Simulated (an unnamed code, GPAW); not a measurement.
# ethene-1,2-dithiol between two Pt chains: relaxation, then transmission at several levels, part 2 of 4

Wanted: T(E) of ethene-1,2-dithiol between two Pt chains at a relaxed geometry in two programs, beside the unrelaxed structure.

GPAW 26.7.0 and the unnamed code; unnamed-code plane waves; relaxation of the junction with the lead ends held (the session's first sound run).

So far. Step 2 (Relaxing the atoms): The relaxation lowered the energy of the cell by 1.99 eV.

**3. Plane waves, PBE**

Plane waves give the reference curve, free of the bias of atom-centred orbitals.

This step: unnamed-code plane waves; Landauer transmission by layers, zero bias (unnamed code).

File input.yaml:

```yaml
crystal:
  lattice:
    - [9.4269949408, 0.0, 0.0]
    - [0.0, 9.0, 0.0]
    - [0.0, 0.0, 42.8741879711]
  atoms:
    - { symbol: Pt, position: [0.5, 0.5, 0.0279888683] }
    - { symbol: Pt, position: [0.5, 0.5, 0.0839666049] }
    - { symbol: Pt, position: [0.5, 0.5, 0.1399443414] }
    - { symbol: Pt, position: [0.5, 0.5, 0.195922078] }
    - { symbol: Pt, position: [0.5, 0.5, 0.2518998146] }
    - { symbol: Pt, position: [0.5, 0.5, 0.3078775511] }
    - { symbol: Pt, position: [0.397109038, 0.497427557, 0.3590661113] }
    - { symbol: Pt, position: [0.4834339909, 0.5002261912, 0.4130182021] }
    - { symbol: S, position: [0.3670680151, 0.4991379501, 0.4569310837] }
    - { symbol: H, position: [0.6584822417, 0.5009517367, 0.489329926] }
    - { symbol: C, position: [0.4323340375, 0.4992753183, 0.4941149975] }
    - { symbol: C, position: [0.5701449724, 0.5001979429, 0.505959498] }
    - { symbol: H, position: [0.3440550769, 0.4984876617, 0.5107598704] }
    - { symbol: S, position: [0.6351849434, 0.5003610053, 0.5431622894] }
    - { symbol: Pt, position: [0.518296643, 0.4996246971, 0.5870094591] }
    - { symbol: Pt, position: [0.6038303967, 0.498933049, 0.6410215942] }
    - { symbol: Pt, position: [0.5, 0.5, 0.6921224489] }
    - { symbol: Pt, position: [0.5, 0.5, 0.7481001854] }
    - { symbol: Pt, position: [0.5, 0.5, 0.804077922] }
    - { symbol: Pt, position: [0.5, 0.5, 0.8600556586] }
    - { symbol: Pt, position: [0.5, 0.5, 0.9160333951] }
    - { symbol: Pt, position: [0.5, 0.5, 0.9720111317] }
kpoints:
  mp_grid: { grid: [1, 1, 2] }
hamiltonian:
  xc: pbe
scf:
  occupations: { method: fermi_dirac, width: 0.1 }
output:
  transmission:
    leads: [[0, 1]]
    e_range: [-2, 2]
    de: 0.025
    kmesh: [1, 1]
    reduced_basis: true
  write_potential: true
  write_density: true
  volumetric_format: npy
  elf: true
```

Launch:

```sh
$ dft run input.yaml --threads 4 --pin off --max-ram 8192MiB --backend cpu --events-out ev --progress --plain --runs-dir out
```

Numbers of over 12 decimals in the logs are rounded to 6 here.

Log:

```text
[...]
Crystal: 22 atoms, lattice volume = 3637.573 Å³
Basis set: ecut = 420 eV, 71007 PW (Γ)
Bands: 186, of which v1, the nominal top of the filled ones, is band 155 counted from 1 (154 counted from 0)
Symmetry: 1 space group operations
[...]
k-points: 2
[...]
SCF iter   1: F=—  HF=-202666.034075 eV  |F-HF|=—  |Δ(HF+E_count)|=         —  Δρ=1.13e-2  dr2=6.02e1  ethr=1.77e-3  ⟨swp⟩=7.0  Hψ=1494  notcnv=0  defer=12
[...]
SCF iter  11: F=-202665.305496 eV  HF=-202665.305496 eV  |F-HF|=2.03e-8  |Δ(HF+E_count)|=   3.22e-7  Δρ=6.29e-7  dr2=2.88e-8  ethr=3.23e-11  ⟨swp⟩=13.0  Hψ=1197  notcnv=0
SCF 1 converged in 11 iterations: F = -202665.305496 eV  dr2 = 2.88e-8
[...]
transmission: 53 of 318 steps passed
transmission: 106 of 318 steps passed
[...]
transmission: 318 of 318 steps passed
WARN: The output density's exchange-correlation potential varies sharply where the density is thin. Do not read a vacuum level from v_tot or v_xc, or from such a field of the output density. On a cell that repeats whose density bears no net charge and no dipole along the vacuum's axis use v_es (v_loc + v_h of the components); under efield.dipole_correction with no amplitude use v_es + v_field, which holds any externa [...]
SCF converged after 11 iterations
Free energy (F): -202665.305496 eV
[...]
Internal energy: -202664.283734 eV  (E = F + TS)
E sigma→0 (E₀):  -202664.794615 eV
Entropy (-TS):   -1.021762 eV (-46.444 meV/atom)
Fermi energy:    -3.839535 eV
[...]
--- Band table (eV) ---
  k-point 0: bands = [... 151 lower, -4.1122, -4.0420, -3.9173, -3.8928, -3.8529, -3.7009, -3.6769, -3.5797, ... 27 higher]
  k-point 1: bands = [... 151 lower, -4.1180, -3.9475, -3.9370, -3.8903, -3.8562, -3.7411, -3.7011, -3.5799, ... 27 higher]
--- Transmission ---
  basis      : 737 plane waves across, 53 finite elements along
  points     : 1, standing for a mesh of 1 x 1
  filling    : by the input's occupations and mesh, since the crystals that have channels conduct as metals do. If one of these is a semiconductor, that mesh has misplaced its level
  energies   : 161 from -2.000000 to 2.000000 eV about the Fermi level, 0.025000 eV apart; the leads are filled to 0.000000 eV, and channels, transmission and decay are at 0.000000 eV
  crystal 0  : Pt1, at the sites [0, 1], period 2.4000 Å, over 28.80 Å; its Hamiltonian steps by up to 3.9 meV
    offset         : up to 0.0000 Å between an atom of the period and one for which it stands
    filled         : 5.4 meV under the level at which it is neutral
    channels       : 4.000000e0 a spin
    conductance    : 3.6529e14 S/m² at 300 K; may be off by some 0.0 % by where its bands' edges are placed, 0.0 % from the distance to neutral
  junction   : crystal 0 to crystal 0, 0.70 to 41.17 Å
    transmission   : 1.524350e-1 a spin
    error estimate : 2.138120e-5 a spin from the reduction of the transverse basis, at the most 2.588453e-3 at -1.075000 eV
    conductance    : 1.4574e13 S/m² at 300 K (1.4571e13 on every other energy)
    error estimate : 0.0 % from the energy spacing and 0.0 % from band edges of the leads and from resonances (wavevectors taken as independent; lower de), 0.0 % from the reduction of the transverse basis, 3.0 % from the steps of its leads' Hamiltonians or their offsets (lay more layers), 2.0 % from the distance to neutral
    resistance     : 6.5878e-2 Ω µm² beyond half of each lead's own
```

The job ended after 2.6 min (4 threads of Intel Xeon Platinum 8375C at 2.90GHz (Ice Lake), shared host; peak memory 6 GiB; 5.3 min of CPU time).

Numbers from this step:

```
free energy                                             : -202665.3055 eV
lead level                                              : 0 eV from the Fermi level
transmission at the Fermi level (one spin)              : 0.1524
open channels of the lead at the Fermi level (one spin) : 4
step of the potential along the lead                    : 3.9 meV
offset of the lead                                      : 0 Å
filling of the lead less its bulk value, in size        : 5.4 meV
conductance                                             : 0.1596 G₀
```

One spin. Table of transmission, zone mean by energy, zero at the Fermi level:

energy (eV), transmission, zone mean and a bar:
```
   -2.000       1.09 #######################
   -1.800       1.03 #####################
   -1.600       0.89 ###################
   -1.400       0.77 ################
   -1.200       0.89 ##################
   -1.025       1.44 ##############################
   -1.000       1.42 ##############################
   -0.800       0.99 ####################
   -0.600       0.48 ##########
   -0.400       0.81 #################
   -0.325       1.07 ######################
   -0.200       0.53 ###########
    0.000       0.15 ###
    0.200       0.12 ##
    0.400       0.27 ######
    0.500       1.00 #####################
    0.600       0.17 ####
    0.800       0.02 
    1.000       0.01 
    1.200       0.00 
    1.400       0.00 
    1.600       0.00 
    1.800       0.00 
    2.000       0.00
```

One spin. Open channels, zone mean against energy, zero at the Fermi level:

```csv
energy (eV),"open channels, zone mean"
-2.000,3
-1.900,3
-1.800,3
-1.700,3
-1.600,3
-1.500,4
-1.400,6
-1.300,6
-1.200,6
-1.100,6
-1.000,6
-0.900,6
-0.800,6
-0.700,6
-0.600,6
-0.500,6
-0.400,4
-0.300,4
-0.200,4
-0.100,4
0.000,4
0.100,4
0.200,4
0.300,4
0.400,3
0.500,3
0.600,3
0.700,3
0.800,1
0.900,1
1.000,1
1.100,1
1.200,1
1.300,1
1.400,1
1.500,1
1.600,1
1.700,1
1.800,1
1.900,1
2.000,1
```

Crystal 0, spin -, k parallel (0, 0); distinct values, listed up to 1.5 1/Å. Table of Im kz of the slowest decaying states by energy, zero at the Fermi level:

```csv
energy (eV),decay 1 (Å⁻¹),decay 2 (Å⁻¹),decay 3 (Å⁻¹),decay 4 (Å⁻¹)
-2.000,0.388,0.613,0.613,1.39
-1.800,0.276,0.501,0.502,1.37
-1.600,0.0225,0.344,0.344,1.35
-1.400,1.33,1.34,1.37,1.48
-1.200,1.31,1.32,1.35,1.46
-1.000,1.29,1.30,1.33,1.44
-0.800,1.27,1.28,1.31,1.42
-0.600,1.25,1.26,1.29,1.40
-0.400,0.108,0.108,1.23,1.24
-0.200,0.352,0.352,1.21,1.22
0.000,0.471,1.19,1.20,1.23
0.200,0.555,1.17,1.18,1.21
0.400,0.137,0.621,1.15,1.16
0.600,0.239,0.674,1.13,1.14
0.800,0.0164,0.0263,0.306,0.719
1.000,0.114,0.116,0.358,0.758
1.200,0.155,0.157,0.401,0.792
1.400,0.183,0.184,0.437,0.821
1.600,0.202,0.203,0.468,0.847
1.800,0.215,0.216,0.495,0.871
2.000,0.223,0.224,0.518,0.892
```

Crystal 0, spin -, k parallel (0, 0). The Re kz of states that move upwards by energy, zero at the Fermi level:

```
energy (eV)  channel 1 (Å⁻¹)  channel 2 (Å⁻¹)  channel 3 (Å⁻¹)  channel 4 (Å⁻¹)  channel 5 (Å⁻¹)  channel 6 (Å⁻¹)
    -2.0000           -0.641           -0.640            0.727                -                -                -
    -1.7500           -0.591           -0.590            0.753                -                -                -
    -1.5000           -0.543           -0.542            0.194            0.779                -                -
    -1.2500           -0.497           -0.496            0.367            0.385            0.385            0.808
    -1.0000           -0.451           -0.450            0.482            0.616            0.616            0.839
    -0.7500           -0.405           -0.404            0.574            0.823            0.823            0.876
    -0.5000           -0.359           -0.358            0.651            0.922             1.08             1.08
    -0.2500           -0.312           -0.311            0.714            0.982                -                -
     0.0000           -0.263           -0.262            0.765             1.06                -                -
     0.2500           -0.211           -0.209            0.806             1.21                -                -
     0.5000           -0.150           -0.148            0.839                -                -                -
     0.7500          -0.0567          -0.0528            0.868                -                -                -
     1.0000            0.895                -                -                -                -                -
     1.2500            0.919                -                -                -                -                -
     1.5000            0.942                -                -                -                -                -
     1.7500            0.963                -                -                -                -                -
     2.0000            0.985                -                -                -                -                -
```

The electrostatic potential energy of an electron (with the applied field's), less the Fermi level, planar mean oscillates, so the rows of the table below give means over windows of 2.23 Å about each position, cut where the curve ends. Its first 14 maxima inside the range that stand out by 2 % of the span (Å: eV): 2.4: 5.74, 4.8: 5.73, 7.1: 5.71, 9.5: 5.68, 12.1: 5.65, 14.3: 5.40, 16.5: 5.34, 18.8: 4.87, 20.4: 4.63, 22.5: 4.64, 24.1: 4.87, 26.3: 5.34, 28.6: 5.39, 30.8: 5.65. Its first 14 minima: 1.2: 3.85, 3.6: 3.85, 6.0: 3.85, 8.3: 3.83, 10.9: 3.81, 13.2: 3.74, 15.3: 3.65, 17.7: 3.45, 19.7: 4.05, 21.4: 3.39, 23.2: 4.05, 25.2: 3.45, 27.5: 3.65, 29.6: 3.74.

Table of electrostatic potential energy of an electron (with the applied field's), less the Fermi level, planar mean by z; means over each step:

| z (Å) | electrostatic potential energy of an electron (with the applied field's), less the Fermi level, planar mean (eV) |
| --- | --- |
| 1.11 | 4.75 |
| 3.34 | 4.76 |
| 5.57 | 4.78 |
| 7.80 | 4.79 |
| 10.03 | 4.80 |
| 12.26 | 4.79 |
| 14.49 | 4.51 |
| 16.72 | 4.47 |
| 18.95 | 4.27 |
| 21.18 | 3.97 |
| 23.41 | 4.42 |
| 25.64 | 4.38 |
| 27.87 | 4.50 |
| 30.10 | 4.68 |
| 32.33 | 4.71 |
| 34.56 | 4.72 |
| 36.79 | 4.74 |
| 39.02 | 4.76 |
| 41.25 | 4.79 |

The valence density, planar mean oscillates, so the rows of the table below give means over windows of 2.38 Å about each position, cut where the curve ends. Its first 14 maxima inside the range that stand out by 2 % of the span (Å: e/Å³): 1.2: 0.190, 3.6: 0.190, 6.0: 0.189, 8.3: 0.188, 10.9: 0.188, 13.2: 0.189, 15.3: 0.187, 17.7: 0.190, 19.4: 0.0447, 21.4: 0.0814, 23.5: 0.0448, 25.2: 0.190, 27.5: 0.188, 29.6: 0.189. Its first 14 minima: 2.4: 0.0215, 4.8: 0.0215, 7.1: 0.0218, 9.5: 0.0219, 12.1: 0.0218, 14.3: 0.0272, 16.5: 0.0227, 18.8: 0.0345, 20.4: 0.0362, 22.5: 0.0362, 24.1: 0.0347, 26.3: 0.0226, 28.6: 0.0273, 30.8: 0.0219.

Valence density, planar mean against z; means over each step:

```csv
z (Å),"valence density, planar mean (e/Å³)"
1.19,0.0890
3.57,0.0890
5.95,0.0890
8.33,0.0889
10.71,0.0890
13.09,0.0899
15.47,0.0906
17.85,0.0931
20.23,0.0486
22.61,0.0492
24.99,0.0933
27.37,0.0906
29.75,0.0900
32.13,0.0890
34.51,0.0889
36.89,0.0890
39.27,0.0890
41.65,0.0923
```

Electrostatic potential energy in the ca plane at fractional y = 0.497, with atoms of Pt and S and H and C within 0.2 Å of it. With pseudopotentials it is smooth inside the atoms' cores, unlike the true potential.

Ten even steps from '0' (-73 eV) to '9' (2 eV), each cell a mean:
```
99999999999999999999999999999999999999999999
99999999999999999999999999999999999999999999
99999999999999999999999999999999999999999999
99999999999999999999999999999999999999999999
99999999999999999999999999999999999999999999
99999999999999999999999999999999999999999999
99999999999999999999999989999877899999999888
99999999999999999999999747998544589999997434
99999999999999999999999745677455478889984000
98667999999999888999999973026444576435883000
74103799999997423799999973027766772001685201
61000589888984000489999876568999961000588767
72001686335884000378888732589999984102799999
86335872001686212575446500489999997667899999
99888871000588767864444643579999999999999999
99999984102799999974445888438999999999999999
99999998667899999986557999879999999999999999
99999999999999999999889999999999999999999999
99999999999999999999999999999999999999999999
99999999999999999999999999999999999999999999
99999999999999999999999999999999999999999999
99999999999999999999999999999999999999999999
99999999999999999999999999999999999999999999
99999999999999999999999999999999999999999999
```
Columns run along c (16.0 Å, from fractional 0.29 to 0.66 of the cell; values clipped at the 3rd and 97th percentile), rows up along a (9.4 Å). Atoms in or near the plane, at fractional coordinates: Pt at (0.31, 0.50), Pt at (0.36, 0.40), Pt at (0.41, 0.48), S at (0.46, 0.37), H at (0.49, 0.66), C at (0.49, 0.43), C at (0.51, 0.57), H at (0.51, 0.34), S at (0.54, 0.64), Pt at (0.59, 0.52), Pt at (0.64, 0.60).

ELF in the ca plane at fractional y = 0.497, with atoms of Pt and S and H and C within 0.2 Å of it. It is the smooth field of the valence electrons, not physical close to the nuclei.

Ten even steps from '0' (0.00 × 1e-1) to '9' (9.98 × 1e-1), each cell a mean:
```
00000000000000000000000000000000000000000000
00000000000000000000000000011000000000000000
00000000000000000000000000133210000000000000
00000000000000000000000000256531000000011000
00000000000000000000231000478862000000122110
00000000000000000001687201589973000001222210
11110000000111100003899721599984111111233321
22210000001122210003999953576775223321355421
33321000111233211001799976740265333332566642
44321122211244321100278626863674355433566643
66422333321355432110025425776863566533456533
66633333432466642432247885435533666633444333
66533455432566644765664674101223566422433332
55333566533456536866871265200112345311332222
33333666633344347403775899710011233211111111
33222566522333247524655999950001222210000001
21112344321222137998722799950000111110000001
00001233211000027999720389940000001000000000
00001122210000016898610025510000000000000000
00000111100000003677510000000000000000000000
00000000000000001344200000000000000000000000
00000000000000000122100000000000000000000000
00000000000000000000000000000000000000000000
00000000000000000000000000000000000000000000
```
Columns run along c (16.0 Å, from fractional 0.31 to 0.68 of the cell), rows up along a (9.4 Å). Atoms in or near the plane, at fractional coordinates: Pt at (0.31, 0.50), Pt at (0.36, 0.40), Pt at (0.41, 0.48), S at (0.46, 0.37), H at (0.49, 0.66), C at (0.49, 0.43), C at (0.51, 0.57), H at (0.51, 0.34), S at (0.54, 0.64), Pt at (0.59, 0.52), Pt at (0.64, 0.60).

Valence density in the ca plane at fractional y = 0.497, with atoms of Pt and S and H and C within 0.2 Å of it. It is the smooth field of the valence electrons, not physical close to the nuclei.

Values in units of 1e0 e/Å³, 13 rows by 16 columns, each cell a mean:
```
0.0 0.0 0.0 0.0 0.0 0.0 0.0 0.0 0.0 0.0 0.0 0.0 0.0 0.0 0.0 0.0
0.0 0.0 0.0 0.0 0.0 0.0 0.0 0.0 0.0 0.0 0.0 0.0 0.0 0.0 0.0 0.0
0.0 0.0 0.0 0.0 0.0 0.0 0.0 0.0 0.0 0.0 0.1 0.0 0.0 0.0 0.0 0.0
0.0 0.0 0.0 0.0 0.0 0.0 0.0 0.1 0.2 0.3 0.8 0.2 0.0 0.1 0.7 0.2
0.2 0.1 0.0 0.0 0.1 0.1 0.0 0.3 1.4 1.0 0.8 0.6 0.5 0.6 6.6 2.0
3.9 0.4 0.1 0.2 2.0 1.2 0.1 0.2 1.5 1.3 0.9 1.9 5.8 1.1 6.9 2.2
8.6 1.0 1.8 0.7 7.3 4.5 0.4 0.5 1.7 0.5 0.2 2.3 7.6 0.7 0.8 0.6
2.1 1.4 8.8 1.8 2.9 2.0 0.9 1.3 1.7 0.4 0.0 0.3 1.1 0.1 0.1 0.1
0.1 0.6 4.7 0.8 0.2 0.4 0.9 0.8 0.9 0.5 0.0 0.0 0.1 0.0 0.0 0.0
0.0 0.1 0.3 0.1 0.0 0.1 0.5 0.2 0.1 0.1 0.0 0.0 0.0 0.0 0.0 0.0
0.0 0.0 0.0 0.0 0.0 0.0 0.0 0.0 0.0 0.0 0.0 0.0 0.0 0.0 0.0 0.0
0.0 0.0 0.0 0.0 0.0 0.0 0.0 0.0 0.0 0.0 0.0 0.0 0.0 0.0 0.0 0.0
0.0 0.0 0.0 0.0 0.0 0.0 0.0 0.0 0.0 0.0 0.0 0.0 0.0 0.0 0.0 0.0
```
Columns run along c (16.0 Å, from fractional 0.31 to 0.68 of the cell), rows up along a (9.4 Å). Atoms in or near the plane, at fractional coordinates: Pt at (0.31, 0.50), Pt at (0.36, 0.40), Pt at (0.41, 0.48), S at (0.46, 0.37), H at (0.49, 0.66), C at (0.49, 0.43), C at (0.51, 0.57), H at (0.51, 0.34), S at (0.54, 0.64), Pt at (0.59, 0.52), Pt at (0.64, 0.60).

T at the Fermi level is 0.152 of 4 open channels a spin, without spin-orbit coupling, which is large for these atoms.

(Part 2 of 4 ends here.)

[Logs are printed without paths, hosts, clocks, repeated set-up lines and the standing remarks that a program may print on its own settings, such as how far it seeks lower states.]

[Hosts, paths, dates, database ids (printed as entryN), source tags and the programs' standing remarks are cut or masked in the printed files.]
